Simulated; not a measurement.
# ZnBr2 (model cell, started as rutile): following an unstable mode

Wanted: the energy along a soft mode of ZnBr2 (model cell, started as rutile) and the structure at the end.

Calculated with an electronic-structure code; DFT PBEsol, scalar-relativistic, plane waves, PAW.

The structure was built from a prototype and need not be the compound's stable phase.

## 1. Starting point

It takes space group P4_2/mnm (No. 136, tetragonal). Conventional cell: a = 6.378 Å, b = 6.378 Å, c = 3.710 Å, α = 90.00°, β = 90.00°, γ = 90.00°. Zn has 6 Br at 2.52 to 2.80 Å nearest. Br has 3 Zn at 2.52 to 2.80 Å nearest. Farther neighbours and most contacts between anions are not listed.

Coordinates:

```cif
data_structure
_symmetry_space_group_name_H-M 'P 1'
_symmetry_Int_Tables_number 1
_cell_length_a 6.3778
_cell_length_b 6.3778
_cell_length_c 3.7095
_cell_angle_alpha 90.000
_cell_angle_beta 90.000
_cell_angle_gamma 90.000
_cell_volume 150.89
loop_
_atom_site_label
_atom_site_type_symbol
_atom_site_fract_x
_atom_site_fract_y
_atom_site_fract_z
_atom_site_occupancy
Zn1 Zn 0.00000 0.00000 0.00000 1
Zn2 Zn 0.50000 0.50000 0.50000 1
Br3 Br 0.31035 0.31035 0.00000 1
Br4 Br 0.68965 0.68965 0.00000 1
Br5 Br 0.81035 0.18965 0.50000 1
Br6 Br 0.18965 0.81035 0.50000 1
```

## 2. Response at finite wavevector

The cell comes from relaxations at this level that are not shown. The mesh has a single point along some directions, so zone-edge points there are not solved. Linear response on a 1×1×2 q mesh gives force constants as far as a supercell of that size would.

input.yaml

```yaml
crystal:
  lattice:
    - [6.3778174714, 0.0, 0.0]
    - [0.0, 6.3778174714, 0.0]
    - [0.0, 0.0, 3.7095408363]
  atoms:
    - { symbol: Zn, position: [0.0, 0.0, 0.0] }
    - { symbol: Zn, position: [0.5, 0.5, 0.5] }
    - { symbol: Br, position: [0.3103537835, 0.3103537835, 0.0] }
    - { symbol: Br, position: [0.6896462165, 0.6896462165, 0.0] }
    - { symbol: Br, position: [0.8103537835, 0.1896462165, 0.5] }
    - { symbol: Br, position: [0.1896462165, 0.8103537835, 0.5] }
kpoints:
  mp_grid: { grid: [4, 4, 6] }
hamiltonian:
  xc: pbesol
scf:
  occupations: { method: fixed }
output:
  eigenvalues: true
phonons:
  method: dfpt
  dielectric: true
  rigid_motions: translations
  raman: true
  qmesh: [1, 1, 2]
  temperatures: { t_max: 1000, t_step: 50 }
  qpath:
    path:
      - [[0.0, 0.0, 0.0], [0.0, 0.5, 0.0], [0.5, 0.5, 0.0], [0.0, 0.0, 0.0], [0.0, 0.0, 0.5], [0.0, 0.5, 0.5], [0.5, 0.5, 0.5], [0.0, 0.0, 0.5]]
      - [[0.0, 0.5, 0.0], [0.0, 0.5, 0.5]]
      - [[0.5, 0.5, 0.0], [0.5, 0.5, 0.5]]
    npoints: 10
```

Launch:

```console
$ dft run input.yaml --threads 8 --pin off --max-ram 14336MiB --backend cpu --events-out ev --progress --plain --runs-dir out
```

Numbers of over 12 decimals in the logs are rounded to 6 here.

The log of the run:

```text
Warning: phonons: the dynamical matrix that this run interpolates holds no multipole term above the dipole-dipole one, and a site of this crystal is no centre of inversion, so its interpolated transverse optical and acoustic branches and sound speeds can stay off near Gamma, and the density of states and the thermodynamics with them. What a run solves at a wave vector of phonons.qpoints, Gamma apart, where the deck admits one, is free of this, and under fd what a larger phonons.supercell samples
Engine: dft, x86_64-unknown-linux-gnu
Pseudopotentials: kind: paw
Pseudopotential: Zn, paw, valence charge 12, recommended cutoff 420 eV (normal), Zn.paw
Pseudopotential: Br, paw, valence charge 7, recommended cutoff 420 eV (normal), Br.paw
Functional definition: PBEsol
  exchange = pbesol_x
  correlation = pbesol_c
Crystal: 6 atoms, lattice volume = 150.891 Å³
Basis set: ecut = 420 eV, 2969 PW (Γ), exchange–correlation on 96×96×60 points (8 copies of the dense FFT grid, shifted against one another)
Bands: 32, of which v1, the nominal top of the filled ones, is band 26 counted from 1 (25 counted from 0)
Symmetry: 16 space group operations
k-points: 52 of 96 (irreducible under 1 space group operation, time reversal used)
Non-local potential: Zn, projectors of the file, l = 0: 2, l = 1: 2, l = 2: 3, l = 3: 1
Non-local potential: Br, projectors of the file, l = 0: 2, l = 1: 2, l = 2: 2
PAW form: soft (Blöchl's): semilocal exchange-correlation on the pseudo side does not see the compensation charge
PAW frozen core: Zn, regenerated for the run's functional, and the local potential with it (the file was generated under x = pbe(κ = 0.804, μ = 0.219515), c = pbe(β = 0.066725))
PAW frozen core: Br, regenerated for the run's functional, and the local potential with it (the file was generated under x = pbe(κ = 0.804, μ = 0.219515), c = pbe(β = 0.066725))
PAW one-centre angular grid: Zn, 590 points (default); XC on 64 Gauss nodes
PAW one-centre angular grid: Br, 110 points (default); XC on 64 Gauss nodes
Initial density: superposition of atomic densities (neutral atoms: chi_scale 0, normalization atom), corrected by the library's trained network
Initial wavefunctions: pseudopotential atomic-orbital guess
Functional: x = pbesol(κ = 0.804, μ = 0.123457), c = pbesol(β = 0.046)
SCF iter   1: F=—  HF=-17512.164432 eV  |F-HF|=—  |Δ(HF+E_count)|=         —  Δρ=3.34e-3  dr2=1.58e-2  ethr=1.77e-3  ⟨swp⟩=5.9  Hψ=7235  notcnv=0  defer=210
preconditioner: auto → Resta (q_TF=auto, 2.284 Å⁻¹)  ε∞=4.8  [insulator: Δε(μ)=1.734 eV  Ē_g=11.163 eV  n_scr=38 (ndim 8)  ℏωp=21.8 eV  f_vac=0.049  ε∞_Penn≈4.8]
SCF iter   2: F=—  HF=-17512.161998 eV  |F-HF|=—  |Δ(HF+E_count)|=   2.43e-3  Δρ=1.41e-3  dr2=4.83e-3  ethr=3.03e-5  ⟨swp⟩=2.2  Hψ=3429  notcnv=0  defer=208
SCF iter   3: F=—  HF=-17512.161338 eV  |F-HF|=—  |Δ(HF+E_count)|=   6.59e-4  Δρ=1.15e-3  dr2=1.04e-3  ethr=9.29e-6  ⟨swp⟩=2.4  Hψ=2861  notcnv=0  defer=208
SCF iter   4: F=—  HF=-17512.160890 eV  |F-HF|=—  |Δ(HF+E_count)|=   4.48e-4  Δρ=2.16e-4  dr2=4.96e-5  ethr=2.00e-6  ⟨swp⟩=2.0  Hψ=2813  notcnv=0  defer=208
SCF iter   5: F=—  HF=-17512.160902 eV  |F-HF|=—  |Δ(HF+E_count)|=   1.23e-5  Δρ=7.42e-5  dr2=1.34e-5  ethr=9.54e-8  ⟨swp⟩=2.0  Hψ=2913  notcnv=0  defer=193
SCF iter   6: F=—  HF=-17512.160900 eV  |F-HF|=—  |Δ(HF+E_count)|=   2.69e-6  Δρ=1.69e-5  dr2=5.91e-7  ethr=2.58e-8  ⟨swp⟩=2.5  Hψ=3084  notcnv=0  defer=129
SCF iter   7: F=—  HF=-17512.160901 eV  |F-HF|=—  |Δ(HF+E_count)|=   1.34e-6  Δρ=3.34e-6  dr2=2.22e-8  ethr=1.14e-9  ⟨swp⟩=2.4  Hψ=2850  notcnv=0  defer=109
SCF iter   8: F=—  HF=-17512.160901 eV  |F-HF|=—  |Δ(HF+E_count)|=   1.29e-8  Δρ=7.90e-7  dr2=1.92e-9  ethr=4.27e-11  ⟨swp⟩=2.0  Hψ=2744  notcnv=0  defer=109
SCF iter   9: F=-17512.160901 eV  HF=-17512.160901 eV  |F-HF|=1.56e-10  |Δ(HF+E_count)|=   2.22e-9  Δρ=2.01e-7  dr2=9.11e-11  ethr=1.00e-12  ⟨swp⟩=14.3  Hψ=13952  notcnv=0
SCF 1 converged in 9 iterations: F = -17512.160901 eV  dr2 = 9.11e-11
  greatest PAW one-centre occupation: 0.989 electrons in one spin orbital (limit 2), on the Zn atom at site 0 (counted from 0), in its partial waves of l = 2
DFPT response loops at Γ: preconditioner auto → Resta (q_TF=auto, 2.284 Å⁻¹)  ε∞=5.8 (no band partly filled); β = 1.00, the filter's whole step (`scf.mixing.beta` (0.50) is not read by the response loops at its default; to damp them type it under 1.00, their step now; it binds the ground state too); Broyden in place of MSR1
── the response to a field inside a basis, on 8×8×12 k-points: an SCF that follows is theirs, and a resumed run solves both again ──
Bands: 27, of which v1, the nominal top of the filled ones, is band 26 counted from 1 (25 counted from 0)
k-points: 60
Initial density: handed on by an earlier stage of this run
Initial wavefunctions: pseudopotential atomic-orbital guess (no wavefunctions were taken with the density)
Eigensolver: Dense (60 Hₖ)
SCF iter   1: F=—  HF=-17512.130995 eV  |F-HF|=—  |Δ(HF+E_count)|=         —  Δρ=2.05e-4  dr2=2.33e-5  ethr=1.00e-1
preconditioner: auto → Resta (q_TF=auto, 2.284 Å⁻¹)  ε∞=7.4  [insulator: Δε(μ)=1.873 eV  Ē_g=8.647 eV  n_scr=38 (ndim 8)  ℏωp=21.8 eV  f_vac=0.048  ε∞_Penn≈7.4]
SCF iter   2: F=—  HF=-17512.131009 eV  |F-HF|=—  |Δ(HF+E_count)|=   1.41e-5  Δρ=1.37e-4  dr2=1.22e-5  ethr=4.49e-8
SCF iter   3: F=—  HF=-17512.131015 eV  |F-HF|=—  |Δ(HF+E_count)|=   6.24e-6  Δρ=5.72e-5  dr2=2.45e-6  ethr=2.34e-8
SCF iter   4: F=—  HF=-17512.131013 eV  |F-HF|=—  |Δ(HF+E_count)|=   2.25e-6  Δρ=6.77e-6  dr2=4.41e-8  ethr=4.71e-9
SCF iter   5: F=—  HF=-17512.131013 eV  |F-HF|=—  |Δ(HF+E_count)|=   1.09e-7  Δρ=1.96e-6  dr2=6.24e-9  ethr=8.48e-11
SCF iter   6: F=—  HF=-17512.131013 eV  |F-HF|=—  |Δ(HF+E_count)|=   4.58e-9  Δρ=5.09e-7  dr2=7.70e-10  ethr=1.20e-11
SCF iter   7: F=-17512.131013 eV  HF=-17512.131013 eV  |F-HF|=6.18e-11  |Δ(HF+E_count)|=  7.60e-10  Δρ=1.49e-7  dr2=7.77e-11  ethr=1.48e-12
SCF 1 converged in 7 iterations: F = -17512.131013 eV  dr2 = 7.77e-11
  greatest PAW one-centre occupation: 0.989 electrons in one spin orbital (limit 2), on the Zn atom at site 1 (counted from 0), in its partial waves of l = 2
DFPT response loops at Γ: preconditioner auto → Resta (q_TF=auto, 2.284 Å⁻¹)  ε∞=5.7 (no band partly filled); β = 1.00, the filter's whole step (`scf.mixing.beta` (0.50) is not read by the response loops at its default; to damp them type it under 1.00, their step now; it binds the ground state too); Broyden in place of MSR1
DFPT response loops at Γ: mixed as the last ones told, above
[...]
Γ frequencies (cm⁻¹): -46.08 -46.08 -3.44 0.00 0.00 0.00 59.96 76.82 85.60 85.60 87.97 87.97 150.18 164.04 170.11 187.30 194.95 194.95
  ε∞ (high-frequency dielectric tensor):
        4.936162     0.000000     0.000000
        0.000000     4.936162     0.000000
        0.000000     0.000000     5.176417
  softest optical mode at Γ: -46.08 cm⁻¹; the repairs (sum rule, projections) moved no ω² at Γ by more than (1.32 cm⁻¹)²
  Born effective charges Z* (e; rows j = field, columns β = displacement):
    site 0:
         2.60552    0.42114    0.00000
         0.42114    2.60552    0.00000
         0.00000    0.00000    2.89768
    site 1:
         2.60552   -0.42114    0.00000
        -0.42114    2.60552    0.00000
         0.00000    0.00000    2.89768
    site 2:
        -1.30276   -0.69790    0.00000
        -0.69790   -1.30276    0.00000
         0.00000    0.00000   -1.44884
    site 3:
        -1.30276   -0.69790    0.00000
        -0.69790   -1.30276    0.00000
         0.00000    0.00000   -1.44884
    site 4:
        -1.30276    0.69790    0.00000
         0.69790   -1.30276    0.00000
         0.00000    0.00000   -1.44884
    site 5:
        -1.30276    0.69790    0.00000
         0.69790   -1.30276    0.00000
         0.00000    0.00000   -1.44884
  Z* charge neutrality: 6.474e-3 e pre-enforcement
  solved inside a basis spanned on kpoints, on 8×8×12 k-points transformed towards the longest dipole: ε∞ is read to err by 2.6e-2, Z* by 3.3e-2 e (field_mesh: kpoints solves on kpoints); Z* is corrected for what the basis lacks
  Raman tensors (in the event stream and the table raman_tensors.tsv): an entry may err by 8.8e-3 Å², one of the second-order susceptibility by 1.0e-18 pm/V (basis, points and sum rule); their sum over the sites missed zero by 1.776e-15 Å² ahead of its enforcement
  optical modes at Γ without the LO–TO term, one row a degenerate level:
      ω (cm⁻¹)  modes    IR ((D/Å)²/amu)  static Raman (Å⁴/amu)  depolarisation
        -46.08      2            10.7218                 0.0000               —
         -3.44      1             0.0000                 0.2803           0.750
         59.96      1             0.0000                 0.0000               —
         76.82      1             0.0000                 0.0000               —
         85.60      2             0.2517                 0.0000               —
         87.97      2             0.0000                 4.3397           0.750
        150.18      1             0.0000               238.2765           0.012
        164.04      1             8.3502                 0.0000               —
        170.11      1             0.0000                 0.0000               —
        187.30      1             0.0000                 8.5310           0.750
        194.95      2             3.9044                 0.0000               —
  optical modes at Γ + LO–TO along q̂ = [1.0000, 0.0000, 0.0000]:
      ω (cm⁻¹)  modes    IR ((D/Å)²/amu)  static Raman (Å⁴/amu)  depolarisation
        -46.08      1             5.3609                 0.0000               —
         -3.44      1             0.0000                 0.2803           0.750
         59.96      1             0.0000                 0.0000               —
         76.82      1             0.0000                 0.0000               —
         81.78      1             0.3218                 0.0000               —
         85.60      1             0.1259                 0.0000               —
         87.97      2             0.0000                 4.3397           0.750
        107.34      1             3.1481                 0.0000               —
        150.18      1             0.0000               238.2765           0.012
        164.04      1             8.3502                 0.0000               —
        170.11      1             0.0000                 0.0000               —
        187.30      1             0.0000                 8.5310           0.750
        194.95      1             1.9522                 0.0000               —
        215.18      1             3.9690                 0.0000               —
  optical modes at Γ + LO–TO along q̂ = [0.0000, 1.0000, 0.0000]:
      ω (cm⁻¹)  modes    IR ((D/Å)²/amu)  static Raman (Å⁴/amu)  depolarisation
        -46.08      1             5.3609                 0.0000               —
         -3.44      1             0.0000                 0.2803           0.750
         59.96      1             0.0000                 0.0000               —
         76.82      1             0.0000                 0.0000               —
         81.78      1             0.3218                 0.0000               —
         85.60      1             0.1259                 0.0000               —
         87.97      2             0.0000                 4.3397           0.750
        107.34      1             3.1481                 0.0000               —
        150.18      1             0.0000               238.2765           0.012
        164.04      1             8.3502                 0.0000               —
        170.11      1             0.0000                 0.0000               —
        187.30      1             0.0000                 8.5310           0.750
        194.95      1             1.9522                 0.0000               —
        215.18      1             3.9690                 0.0000               —
  optical modes at Γ + LO–TO along q̂ = [0.0000, 0.0000, 1.0000]:
      ω (cm⁻¹)  modes    IR ((D/Å)²/amu)  static Raman (Å⁴/amu)  depolarisation
        -46.08      2            10.7218                 0.0000               —
         -3.44      1             0.0000                 0.2803           0.750
         59.96      1             0.0000                 0.0000               —
         76.82      1             0.0000                 0.0000               —
         85.60      2             0.2517                 0.0000               —
         87.97      2             0.0000                 4.3397           0.750
        150.18      1             0.0000               238.2765           0.012
        170.11      1             0.0000                 0.0000               —
        187.30      1             0.0000                 8.5310           0.750
        194.95      2             3.9044                 0.0000               —
        222.96      1             8.3502                 0.0000               —
--- Phonons (arbitrary-q DFPT): 2 irreducible q on the 1×1×2 mesh ---
  q = [0.0000, 0.0000, 0.0000] (star 1, of the zone-centre solve; hermiticity 8.77e-6, symmetrization 4.14e-6): -46.08 -46.08 -3.44 -0.00 -0.00 -0.00 59.96 76.82 85.60 85.60 87.97 87.97 150.18 164.04 170.11 187.30 194.95 194.95
  q = [0.0000, 0.0000, -0.5000] (star 1, 4 solved perturbations in 136 linear systems a pass and spin channel, the states on 40 of 96 k-point pairs; hermiticity 2.93e-7, symmetrization 1.08e-12): -51.01 -51.01 49.98 49.98 51.78 51.78 67.32 67.32 106.37 106.37 137.38 137.38 154.98 154.98 173.51 173.51 205.29 205.29
  sum rule: each row above includes the acoustic sum rule's correction from the zone centre's row sums; it moved no ω² by more than (0.39 cm⁻¹)²
  mesh force constants: q→R imaginary residual 0.00e0; ASR residual 3.614e-5 → 0.000e0 eV/Å²; symmetrization residual 4.441e-15 eV/Å²
  interpolated dispersion: 94 rows × 18 modes
  density of states and harmonic sums: on the 10×10×18 q-mesh, interpolated from the force constants of a 1×1×2 supercell (with the dipole–dipole term)
  largest difference from the sums on the solved wave vectors: F 6.83e-1 eV, S 9.12e-4 and C_V 2.29e-4 eV/K
  zero-point energy: 0.113567 eV/cell   skipped modes (ω ≤ 0): 285, of them read as no rigid motion or as one in doubt: 282 (1.337e0 modes/cell left out, lowest -52.48 cm⁻¹)   left out of the sums: 7.44e-2 of the cell's modes: C_V's classical limit lies that fraction below 3 k_B per atom; for a crystal, a wire or a layer, F and S can be off by more, and a phonons.interpolated_qmesh denser along its periods is the remedy for the sampling
[key lines of the parts left out:]
SCF converged after 9 iterations
Free energy (F): -17512.160901 eV
Fermi energy:    3.815383 eV
```

Elapsed: 3.2 min, on 8 threads of Intel Xeon 6975P-C (Granite Rapids), shared host; peak memory 3.6 GiB.

This step gave:

| Property | Result |
| --- | --- |
| gap on the k-mesh | 1.788 eV |
| volume per atom | 25.15 Å³ |
| sum-rule residual before enforcement | 3.61e-5 eV/Å² |
| miss of the charge sum rule | 0.006474 e |
| estimated error of the dielectric tensor | 0.02650 |
| estimated error of the Born charges | 0.03295 e |
| point group | 4/mmm |
| highest optical mode at the zone centre (no LO-TO term) | 194.9 cm⁻¹ |
| lowest optical zone-centre mode | -46.08 cm⁻¹ |
| mean high-frequency dielectric constant | 5.016 |
| largest Born charge (third of the trace) | 2.703 e |
| top of the zone-centre spectrum with the field | 223.0 cm⁻¹ |
| lowest mode on the q mesh (acoustic modes at Γ apart) | -51.01 cm⁻¹ |
| highest frequency at a solved wavevector (no LO-TO term at Γ) | 205.3 cm⁻¹ |

Frequencies (cm⁻¹) solved at each irreducible wavevector; negative means imaginary. Frequencies by wavevector, by row:

```tsv
q in reciprocal lattice units	star	mode 1	mode 2	mode 3	mode 4	mode 16	mode 17	mode 18
0 0 0	1	-46.1	-46.1	-3.4	0	187.3	194.9	194.9
0 0 -0.5	1	-51	-51	50	50	173.5	205.3	205.3
```

Symmetry leaves 2 wavevectors to solve. The lowest mode among them, the acoustic zeros apart, lies at q = (0, 0, -0.5) and is imaginary, 51.0i cm⁻¹, so the energy falls along it.

The log warns of the k mesh: “the force constants stand on the 4×4×6 k-mesh, whose period is 9.90 times the interband length at k = (0.0000, 0.0000, 0.0000), direct gap 1.788 eV, under 14: take them and everything formed from them as unconverged”.

## 3. The mode frozen in, largest atomic shift 0 Å

The mode followed lies at q = (0, 0, -0.5) with frequency 51.0i cm⁻¹ and is 2-fold degenerate, the softest among the wavevectors solved. At small amplitude the distorted cell has space group no. 92 by a symmetry search on the positions. The undistorted cell that holds it gives the zero of energy on the same k mesh.

System of this step: ZnBr2 (model cell, started as rutile). The structure is tetragonal, space group P4_2/mnm (No. 136). Conventional cell: a = 6.378 Å, b = 6.378 Å, c = 3.710 Å, α = 90.00°, β = 90.00°, γ = 90.00°. Nearest to Zn lie 6 Br at 2.52 to 2.80 Å. Nearest to Br lie 3 Zn at 2.52 to 2.80 Å. Farther neighbours and most contacts between anions are not listed.

input.yaml

```yaml
crystal:
  lattice:
    - [6.3778174714, 0.0, 0.0]
    - [0.0, 6.3778174714, 0.0]
    - [0.0, 0.0, 7.4190816726]
  atoms:
    - { symbol: Zn, position: [0.0, 0.0, 0.0] }
    - { symbol: Zn, position: [0.0, 0.0, 0.5] }
    - { symbol: Zn, position: [0.5, 0.5, 0.25] }
    - { symbol: Zn, position: [0.5, 0.5, 0.75] }
    - { symbol: Br, position: [0.3103537835, 0.3103537835, 0.0] }
    - { symbol: Br, position: [0.3103537835, 0.3103537835, 0.5] }
    - { symbol: Br, position: [0.6896462165, 0.6896462165, 0.0] }
    - { symbol: Br, position: [0.6896462165, 0.6896462165, 0.5] }
    - { symbol: Br, position: [0.8103537835, 0.1896462165, 0.25] }
    - { symbol: Br, position: [0.8103537835, 0.1896462165, 0.75] }
    - { symbol: Br, position: [0.1896462165, 0.8103537835, 0.25] }
    - { symbol: Br, position: [0.1896462165, 0.8103537835, 0.75] }
kpoints:
  mp_grid: { grid: [4, 4, 4] }
hamiltonian:
  xc: pbesol
scf:
  occupations: { method: gaussian, width: 0.02 }
output:
  forces: true
  stress: true
  eigenvalues: true
```

The log of the run:

```text
[...]
Crystal: 12 atoms, lattice volume = 301.783 Å³
Basis set: ecut = 420 eV, 5909 PW (Γ), exchange–correlation on 90×90×100 points (8 copies of the dense FFT grid, shifted against one another)
Bands: 64, of which v1, the nominal top of the filled ones, is band 52 counted from 1 (51 counted from 0)
Symmetry: 32 space group operations
[...]
k-points: 18 of 64
[...]
k-point 0: bands = [... 48 lower, 3.4184, 3.4923, 3.4923, 3.8151, 5.6035, 7.3239, 7.3239, 8.3715, ... 4 higher]
  k-point 1: bands = [... 48 lower, 3.1244, 3.5285, 3.5285, 3.7336, 6.2225, 6.8790, 8.1804, 8.8756, ... 4 higher]
  k-point 2: bands = [... 48 lower, 3.4210, 3.4210, 3.4812, 3.4812, 6.7399, 6.7399, 9.0808, 9.0808, ... 4 higher]
  k-point 17: bands = [... 48 lower, 3.3703, 3.3703, 3.3703, 3.3703, 7.5982, 7.5982, 7.5982, 7.5982, ... 4 higher]
[key lines of the parts left out:]
SCF converged after 8 iterations
Free energy (F): -35024.324666 eV
Fermi energy:    4.709339 eV
P = ⅓ Tr σ = -0.0037 GPa (-0.037 kbar)
```

It took 3.5 s on 8 threads; peak memory 1.3 GiB; 22 s of CPU time.

This step gave:

```yaml
pressure: -0.003726 GPa
energy_from_the_undistorted_cell: 0 meV/atom
```

At this level the gap is 1.79 eV on the k-mesh of the self-consistent run, which can miss the band edges.

[end of part 1 of 2]

[Logs are printed without paths, hosts, clocks, repeated set-up lines and the standing remarks that a program may print on its own settings, such as how far it seeks lower states.]

[Hosts, paths, dates, database ids (printed as entryN), source tags and the programs' standing remarks are cut or masked in the printed files.]
